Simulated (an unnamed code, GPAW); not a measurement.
# CN/Mo(110) in an electric field

Aim: the dipole that a field along the normal induces in CN/Mo(110).

Program: GPAW 26.7.0 and the unnamed code. Level of theory: unnamed-code plane waves; slab in vacuum with a dipole correction, relaxation; PAW set soft_1, in the first sound run; inputs show where later runs differ. Results are calculated unless marked as measured.

This is a report of a sequence of runs, with most program output left out.

### 1. The structure

The cell holds 20 atoms: 16 Mo, 2 C and 2 N. Its edges and angles: a = 5.456 Å, b = 5.456 Å, c = 25.538 Å, α = 90.0°, β = 90.0°, γ = 70.5°. Vacuum lies along c.

### 2. Relaxation

Forces are removed first; all later runs use this geometry. The lowest 8 atoms are held at bulk positions and keep their forces.

The input, input.yaml:

```yaml
crystal:
  lattice:
    - [4.4547727215, -3.15, 0.0]
    - [4.4547727215, 3.15, 0.0]
    - [0.0, 0.0, 25.5382781114]
  atoms:
    - { symbol: Mo, position: [0.0, 0.0, 0.313255262] }
    - { symbol: Mo, position: [0.25, 0.25, 0.4004728242] }
    - { symbol: Mo, position: [0.0, 0.0, 0.4876903865] }
    - { symbol: Mo, position: [0.25, 0.25, 0.5749079487] }
    - { symbol: Mo, position: [0.0, 0.5, 0.313255262] }
    - { symbol: Mo, position: [0.25, 0.75, 0.4004728242] }
    - { symbol: Mo, position: [0.0, 0.5, 0.4876903865] }
    - { symbol: Mo, position: [0.25, 0.75, 0.5749079487] }
    - { symbol: Mo, position: [0.5, 0.0, 0.313255262] }
    - { symbol: Mo, position: [0.75, 0.25, 0.4004728242] }
    - { symbol: Mo, position: [0.5, 0.0, 0.4876903865] }
    - { symbol: Mo, position: [0.75, 0.25, 0.5749079487] }
    - { symbol: Mo, position: [0.5, 0.5, 0.313255262] }
    - { symbol: Mo, position: [0.75, 0.75, 0.4004728242] }
    - { symbol: Mo, position: [0.5, 0.5, 0.4876903865] }
    - { symbol: Mo, position: [0.75, 0.75, 0.5749079487] }
    - { symbol: C, position: [0.0, 0.0, 0.6405395869] }
    - { symbol: C, position: [0.5, 0.5, 0.6405395869] }
    - { symbol: "N", position: [0.0, 0.0, 0.686744738] }
    - { symbol: "N", position: [0.5, 0.5, 0.686744738] }
kpoints:
  mp_grid: { grid: [6, 6, 1] }
hamiltonian:
  xc: pbe
  pseudopotentials: { kind: paw, paw: { folder: soft_1 } }
scf:
  occupations: { method: fermi_dirac, width: 0.1 }
efield:
  axis: 3
  dipole_correction: true
  ramp_width: 0.05
relax:
  f_tol: 0.02
  max_steps: 60
  constraints: [{ sites: [0, 1, 4, 5, 8, 9, 12, 13] }]
output:
  write_potential: true
  write_density: true
  volumetric_format: npy
```

Launch:

```bash
$ dft run input.yaml --threads 4 --pin off --max-ram 8192MiB --backend cpu --events-out ev --progress --plain --runs-dir out
```

Elapsed: 4 min, on 4 threads of Arm Neoverse V1, shared host; peak memory 2.5 GiB; 16 min of CPU time.

The steps of the relaxation:

```tsv
step	energy less that of the first step (eV)	largest force component (eV/Å)
1	0.0000	1.5748
2	-0.1032	0.8467
3	-0.2016	0.1440
4	-0.2051	0.0322
5	-0.2053	0.0111
```

The run keeps the 8 symmetry operations that it works with, so distortions that break them were not tested.

The atoms that moved most (Å):

```tsv
atom	dx	dy	dz	length
C18	0.000	0.000	-0.171	0.171
C17	0.000	0.000	-0.171	0.171
N20	0.000	0.000	-0.156	0.156
N19	0.000	0.000	-0.156	0.156
Mo8	0.000	0.000	-0.072	0.072
Mo12	0.000	0.000	-0.072	0.072
Mo11	0.000	0.000	0.068	0.068
Mo7	0.000	0.000	0.068	0.068
```

This step gave:

```yaml
free_energy: -80556.0274 eV
smearing_term_ts: 0.4948 eV
symmetry_operations: 8
upper_work_function: 7.116 eV
lower_work_function: 4.630 eV
dipole_along_the_normal: -0.3856 e·Å
dipole_field: -0.09734 V/Å
vacuum_level_above: 11.31 eV
vacuum_level_below: 8.821 eV
```

The electrostatic potential energy of an electron (with the applied field's), less the Fermi level, planar mean oscillates, so the rows of the table below give means over windows of 2.27 Å about each position, cut where the curve ends. Its maxima inside the range that stand out by 2 % of the span (Å: eV): 9.1: -2.16, 11.4: -2.18, 13.6: -2.76, 16.9: 1.62, 21.3: 7.12. Its minima: 7.9: -22.5, 10.2: -23.1, 12.5: -23.0, 14.6: -22.7, 17.3: 0.0280.

Electrostatic potential energy of an electron (with the applied field's), less the Fermi level, planar mean against z; means over each step:

```tsv
z (Å)	electrostatic potential energy of an electron (with the applied field's), less the Fermi level, planar mean (eV)
1.14	4.81
3.41	4.63
5.68	3.92
7.95	-11.9
10.22	-12.4
12.49	-12.5
14.76	-12.7
17.03	0.642
19.30	7.00
21.57	7.12
23.84	7.11
```

The valence density, planar mean oscillates, so the rows of the table below give means over windows of 2.27 Å about each position, cut where the curve ends. Its maxima inside the range that stand out by 2 % of the span (Å: e/Å³): 7.9: 1.62, 10.2: 1.62, 12.5: 1.61, 14.6: 1.61, 17.2: 0.315. Its minima: 9.1: 0.325, 11.4: 0.315, 13.6: 0.346, 16.3: 0.256.

Table of valence density, planar mean by z; means over each step:

```tsv
z (Å)	valence density, planar mean (e/Å³)
3.41	1.0e-4
5.68	0.0211
7.95	0.853
10.22	0.883
12.49	0.886
14.76	0.887
17.03	0.258
19.30	0.00896
21.57	2.3e-6
```

The relaxation lowered the energy of the cell by 0.205 eV.

### 3. Plane waves, PBE

With the geometry fixed, the planar mean of the potential gives the vacuum level on each side.

This step: GPAW, PAW setups; slab in vacuum (GPAW 26.7.0).

The input, run.py:

```python
import json
import numpy as np
from ase import Atoms
from gpaw import GPAW, PW

slab = Atoms(
    ['Mo', 'Mo', 'Mo', 'Mo', 'Mo', 'Mo', 'Mo', 'Mo', 'Mo', 'Mo', 'Mo', 'Mo', 'Mo', 'Mo', 'Mo', 'Mo', 'C', 'C', 'N', 'N'],
    positions=[
        [0.00000, 0.00000, 8.00000],
        [2.22739, 0.00000, 10.22739],
        [-0.00000, -0.00000, 12.42608],
        [2.22739, 0.00000, 14.72172],
        [2.22739, 1.57500, 8.00000],
        [4.45477, 1.57500, 10.22739],
        [2.22739, 1.57500, 12.52235],
        [4.45477, 1.57500, 14.61052],
        [2.22739, -1.57500, 8.00000],
        [4.45477, -1.57500, 10.22739],
        [2.22739, -1.57500, 12.52235],
        [4.45477, -1.57500, 14.61052],
        [4.45477, 0.00000, 8.00000],
        [6.68216, 0.00000, 10.22739],
        [4.45477, 0.00000, 12.42608],
        [6.68216, 0.00000, 14.72172],
        [-0.00000, -0.00000, 16.18684],
        [4.45477, 0.00000, 16.18684],
        [0.00000, -0.00000, 17.38189],
        [4.45477, 0.00000, 17.38189]],
    cell=[[4.45477, -3.15, 0.0], [4.45477, 3.15, 0.0], [0.0, 0.0, 25.53828]],
    pbc=[True, True, False])

slab.calc = GPAW(mode=PW(500), xc='PBE', kpts={'size': (6, 6, 1), 'gamma': True},
                 occupations={'name': 'fermi-dirac', 'width': 0.1}, nbands='160%',
                 convergence={'density': 1e-05}, maxiter=200,
                 poissonsolver={'dipolelayer': 'xy'},
                 symmetry={'tolerance': 1e-3}, txt='slab.txt')
result = {}
energy = slab.get_potential_energy()
fermi = slab.calc.get_fermi_level()
v = slab.calc.get_electrostatic_potential().mean((0, 1)) - fermi
n = slab.calc.get_pseudo_density().mean((0, 1))
L = slab.cell[2, 2]
z = np.arange(len(v)) * L / len(v)
low, high = slab.positions[:, 2].min(), slab.positions[:, 2].max()
below, above = np.interp([low - 5.8, high + 5.8], z, v)
slopes = [np.interp(x, z, np.gradient(v, z)) for x in (low - 5.8, high + 5.8)]
eps = np.array([[slab.calc.get_eigenvalues(k, s) for k in range(len(slab.calc.get_ibz_k_points()))]
                for s in range(slab.calc.get_number_of_spins())]) - fermi
top, bottom = eps[eps < 0].max(), eps[eps > 0].min()
dipole = slab.get_dipole_moment()[2]
print(f'energy {energy:.4f} eV, Fermi level {fermi:.4f} eV, dipole {dipole:.5f} e A')
print(f'potential 5.8 A off the faces, from the Fermi level: lower {below:.4f} eV, upper {above:.4f} eV')
print(f'slope of the potential there: lower {slopes[0]:.5f}, upper {slopes[1]:.5f} eV/A')
print(f'nearest levels on the mesh: {top:.4f} and {bottom:.4f} eV')
print('magnetic moment', round(slab.get_magnetic_moment(), 3))
result.update(energy=energy, fermi=fermi, dipole=dipole, below=below, above=above, slopes=slopes, edges=[top, bottom],
              z=z.tolist(), v=v.tolist(), n=n.tolist(), positions=slab.positions.tolist(),
              forces=slab.get_forces(apply_constraint=False).tolist(), moments=slab.get_magnetic_moments().tolist())
json.dump(result, open('result.json', 'w'))
```

Launch:

```bash
$ OMP_NUM_THREADS=1 OPENBLAS_NUM_THREADS=1 python run.py
```

Numbers from this step:

| Property | Result |
| --- | --- |
| dipole along the normal | -0.3789 e·Å |
| levels nearest the Fermi level on the mesh | -8.93e-4, 0.007754 eV from the Fermi level |
| upper work function | 7.072 eV |
| lower work function | 4.623 eV |

The electrostatic potential energy of an electron (without an applied field's), less the Fermi level, planar mean by z:

```tsv
z (Å)	electrostatic potential energy of an electron (without an applied field's), less the Fermi level, planar mean (eV)
0.0	5.85
0.5	4.62
1.0	4.62
1.5	4.62
2.0	4.62
2.5	4.62
3.0	4.62
3.5	4.62
4.0	4.62
4.5	4.61
5.0	4.57
5.5	4.45
6.0	4.06
6.5	2.80
7.0	-1.15
7.5	-13.6
8.0	-27.9
8.5	-13.6
9.0	-2.47
9.5	-6.74
10.0	-24.4
10.5	-22.9
11.0	-5.76
11.5	-2.83
12.0	-14.9
12.5	-28.3
13.0	-13.1
13.5	-2.78
14.0	-8.42
14.5	-25.9
15.0	-20.5
15.5	-5.33
16.0	-4.29
16.5	-0.563
17.0	1.27
17.5	-1.63
18.0	5.28
18.5	6.78
19.0	7.02
19.5	7.06
20.0	7.07
20.5	7.07
21.0	7.07
21.5	7.07
22.0	7.07
22.5	7.07
23.0	7.07
23.5	7.07
24.0	7.07
24.5	7.07
25.0	7.07
```

The pseudo valence density, planar mean oscillates, so the rows of the table below give means over windows of 2.27 Å about each position, cut where the curve ends. Its maxima inside the range that stand out by 2 % of the span (Å: e/Å³): 7.9: 1.98, 10.2: 1.99, 12.5: 1.97, 14.8: 1.90, 17.2: 0.314. Its minima: 9.1: 0.322, 11.4: 0.312, 13.6: 0.340, 16.3: 0.255.

The pseudo valence density, planar mean by z; means over each step:

z (Å), pseudo valence density, planar mean (e/Å³) and a bar:
```
     3.41       0.00 
     5.68       0.02 #
     7.95       0.85 #############################
    10.22       0.88 ##############################
    12.49       0.89 ##############################
    14.76       0.89 ##############################
    17.03       0.26 #########
    19.30       0.01 
    21.57       0.00
```

Force by atom:

```tsv
atom	x (eV/Å)	y (eV/Å)	z (eV/Å)	size
Mo1	0.000	0.000	0.467	0.467
Mo2	0.000	0.000	-0.642	0.642
Mo3	0.000	0.000	0.011	0.011
Mo4	0.000	0.000	0.012	0.012
Mo5	0.000	0.000	0.568	0.568
Mo6	0.000	0.000	-0.366	0.366
Mo7	0.000	0.000	-0.006	0.006
Mo8	0.000	0.000	-0.040	0.040
Mo9	0.000	0.000	0.568	0.568
Mo10	0.000	0.000	-0.366	0.366
Mo11	0.000	0.000	-0.006	0.006
Mo12	0.000	0.000	-0.040	0.040
Mo13	0.000	0.000	0.467	0.467
Mo14	0.000	0.000	-0.642	0.642
Mo15	0.000	0.000	0.011	0.011
Mo16	0.000	0.000	0.012	0.012
C17	0.000	0.000	-0.269	0.269
C18	0.000	0.000	-0.269	0.269
N19	0.000	0.000	0.323	0.323
N20	0.000	0.000	0.323	0.323
```

The potential is flat to 3.4e-4 eV/Å where it is read, so the vacuum is wide enough. The geometry is the other program's minimum; here the largest force on a free atom is 0.32 eV/Å.

### 4. In a field

A uniform field along the normal polarises the slab; the atoms stay fixed, so this is the electronic response alone.

Changes to run.py since step 3:

```diff
@@ -4,2 +4,3 @@
 from gpaw import GPAW, PW
+from gpaw.external import ConstantElectricField
 
@@ -35,2 +36,3 @@
                  poissonsolver={'dipolelayer': 'xy'},
+                 external=ConstantElectricField(-0.2, [0, 0, 1]),
                  symmetry={'tolerance': 1e-3}, txt='slab.txt')
```

Numbers from this step:

```yaml
dipole_along_the_normal: -0.7392 e·Å
levels_nearest_the_fermi_level_on_the_mesh: -0.04348, 0.005286 eV from the Fermi level
potential_below_the_slab_the_applied_field_s_own_ramp_left_out: 3.267 eV from the Fermi level
potential_above_the_slab_the_applied_field_s_own_ramp_left_out: 8.031 eV from the Fermi level
```

The electrostatic potential energy of an electron (without an applied field's), less the Fermi level, planar mean oscillates, so the rows of the table below give means over windows of 1 Å about each position, cut where the curve ends. Its maxima inside the range that stand out by 2 % of the span (Å: eV): 9.1: -2.85, 11.4: -2.41, 13.6: -2.48, 15.8: -2.61, 16.8: 2.83, 25.0: 8.03. Its minima: 8.0: -28.9, 10.2: -29.1, 12.5: -28.5, 14.7: -27.8, 16.2: -4.23, 17.4: -1.85.

Electrostatic potential energy of an electron (without an applied field's), less the Fermi level, planar mean against z; means over each step:

```tsv
z (Å)	electrostatic potential energy of an electron (without an applied field's), less the Fermi level, planar mean (eV)
0	4.17
1	3.27
2	3.27
3	3.27
4	3.26
5	3.21
6	2.61
7	-3.76
8	-23.3
9	-5.83
10	-21.5
11	-8.65
12	-15.7
13	-14.2
14	-10.5
15	-18.5
16	-3.05
17	0.823
18	5.25
19	7.95
20	8.03
21	8.03
22	8.03
23	8.03
24	8.03
25	7.76
```

Force by atom:

```tsv
atom	x (eV/Å)	y (eV/Å)	z (eV/Å)	size
Mo1	0.000	0.000	0.475	0.475
Mo2	0.000	0.000	-0.652	0.652
Mo3	0.000	0.000	0.017	0.017
Mo4	0.000	0.000	0.002	0.002
Mo5	0.000	0.000	0.576	0.576
Mo6	0.000	0.000	-0.377	0.377
Mo7	0.000	0.000	-0.009	0.009
Mo8	0.000	0.000	-0.049	0.049
Mo9	0.000	0.000	0.576	0.576
Mo10	0.000	0.000	-0.377	0.377
Mo11	0.000	0.000	-0.009	0.009
Mo12	0.000	0.000	-0.049	0.049
Mo13	0.000	0.000	0.475	0.475
Mo14	0.000	0.000	-0.652	0.652
Mo15	0.000	0.000	0.017	0.017
Mo16	0.000	0.000	0.002	0.002
C17	0.000	0.000	-0.252	0.252
C18	0.000	0.000	-0.252	0.252
N19	0.000	0.000	0.330	0.330
N20	0.000	0.000	0.330	0.330
```

The dipole is now -0.739 e Å, against -0.38 in the run without a field.

### 5. In a field

Changes to run.py since step 4:

```diff
@@ -36,3 +36,3 @@
                  poissonsolver={'dipolelayer': 'xy'},
-                 external=ConstantElectricField(-0.2, [0, 0, 1]),
+                 external=ConstantElectricField(-0.1, [0, 0, 1]),
                  symmetry={'tolerance': 1e-3}, txt='slab.txt')
```

This step gave:

```
dipole along the normal                                         : -0.5598 e·Å
levels nearest the Fermi level on the mesh                      : -0.04228, 0.006434 eV from the Fermi level
potential below the slab, the applied field's own ramp left out : 3.944 eV from the Fermi level
potential above the slab, the applied field's own ramp left out : 7.551 eV from the Fermi level
```

Electrostatic potential energy of an electron (without an applied field's), less the Fermi level, planar mean against z:

```tsv
z (Å)	electrostatic potential energy of an electron (without an applied field's), less the Fermi level, planar mean (eV)
0.0	5.75
0.5	3.94
1.0	3.94
1.5	3.94
2.0	3.94
2.5	3.94
3.0	3.94
3.5	3.94
4.0	3.94
4.5	3.93
5.0	3.90
5.5	3.78
6.0	3.40
6.5	2.17
7.0	-1.73
7.5	-14.1
8.0	-28.4
8.5	-14.1
9.0	-2.85
9.5	-7.07
10.0	-24.7
10.5	-23.1
11.0	-5.93
11.5	-2.95
12.0	-15.0
12.5	-28.3
13.0	-13.0
13.5	-2.71
14.0	-8.30
14.5	-25.7
15.0	-20.3
15.5	-5.06
16.0	-3.97
16.5	-0.203
17.0	1.68
17.5	-1.19
18.0	5.74
18.5	7.25
19.0	7.50
19.5	7.54
20.0	7.55
20.5	7.55
21.0	7.55
21.5	7.55
22.0	7.55
22.5	7.55
23.0	7.55
23.5	7.55
24.0	7.55
24.5	7.55
25.0	7.55
```

Force by atom:

```tsv
atom	x (eV/Å)	y (eV/Å)	z (eV/Å)	size
Mo1	0.000	0.000	0.471	0.471
Mo2	0.000	0.000	-0.648	0.648
Mo3	0.000	0.000	0.013	0.013
Mo4	0.000	0.000	0.007	0.007
Mo5	0.000	0.000	0.572	0.572
Mo6	0.000	0.000	-0.372	0.372
Mo7	0.000	0.000	-0.008	0.008
Mo8	0.000	0.000	-0.046	0.046
Mo9	0.000	0.000	0.572	0.572
Mo10	0.000	0.000	-0.372	0.372
Mo11	0.000	0.000	-0.008	0.008
Mo12	0.000	0.000	-0.046	0.046
Mo13	0.000	0.000	0.471	0.471
Mo14	0.000	0.000	-0.648	0.648
Mo15	0.000	0.000	0.013	0.013
Mo16	0.000	0.000	0.007	0.007
C17	0.000	0.000	-0.259	0.259
C18	0.000	0.000	-0.259	0.259
N19	0.000	0.000	0.324	0.324
N20	0.000	0.000	0.324	0.324
```

The dipole is now -0.560 e Å, against -0.38 in the run without a field.

### 6. In a field

Changes to run.py since step 5:

```diff
@@ -36,3 +36,3 @@
                  poissonsolver={'dipolelayer': 'xy'},
-                 external=ConstantElectricField(-0.1, [0, 0, 1]),
+                 external=ConstantElectricField(-0.05, [0, 0, 1]),
                  symmetry={'tolerance': 1e-3}, txt='slab.txt')
```

### 7. Field on

Changes to run.py since step 6:

```diff
@@ -36,3 +36,3 @@
                  poissonsolver={'dipolelayer': 'xy'},
-                 external=ConstantElectricField(-0.05, [0, 0, 1]),
+                 external=ConstantElectricField(0.05, [0, 0, 1]),
                  symmetry={'tolerance': 1e-3}, txt='slab.txt')
```

### 8. In a field

Changes to run.py since step 7:

```diff
@@ -36,3 +36,3 @@
                  poissonsolver={'dipolelayer': 'xy'},
-                 external=ConstantElectricField(0.05, [0, 0, 1]),
+                 external=ConstantElectricField(0.1, [0, 0, 1]),
                  symmetry={'tolerance': 1e-3}, txt='slab.txt')
```

The electrostatic potential energy of an electron (without an applied field's), less the Fermi level, planar mean oscillates, so the rows of the table below give means over windows of 2.27 Å about each position, cut where the curve ends. Its maxima inside the range that stand out by 2 % of the span (Å: eV): 9.1: -1.74, 11.4: -1.98, 13.5: -2.71, 15.8: -3.52, 16.8: 1.65. Its minima: 8.0: -27.5, 10.2: -28.4, 12.5: -28.4, 14.7: -28.4, 16.2: -5.23, 17.4: -3.15.

The electrostatic potential energy of an electron (without an applied field's), less the Fermi level, planar mean by z; means over each step:

```tsv
z (Å)	electrostatic potential energy of an electron (without an applied field's), less the Fermi level, planar mean (eV)
1.14	5.36
3.41	5.30
5.68	4.58
7.95	-12.3
10.22	-13.1
12.49	-13.4
14.76	-13.8
17.03	-0.433
19.30	6.47
21.57	6.59
23.84	6.59
```

The dipole is now -0.200 e Å, against -0.38 in the run without a field.

### 9. Field on

Changes to run.py since step 8:

```diff
@@ -36,3 +36,3 @@
                  poissonsolver={'dipolelayer': 'xy'},
-                 external=ConstantElectricField(0.1, [0, 0, 1]),
+                 external=ConstantElectricField(0.2, [0, 0, 1]),
                  symmetry={'tolerance': 1e-3}, txt='slab.txt')
```

(Continued in part 2 of 2.)

[Logs are printed without paths, hosts, clocks, repeated set-up lines and the standing remarks that a program may print on its own settings, such as how far it seeks lower states.]

[Hosts, paths, dates, database ids (printed as entryN), source tags and the programs' standing remarks are cut or masked in the printed files.]
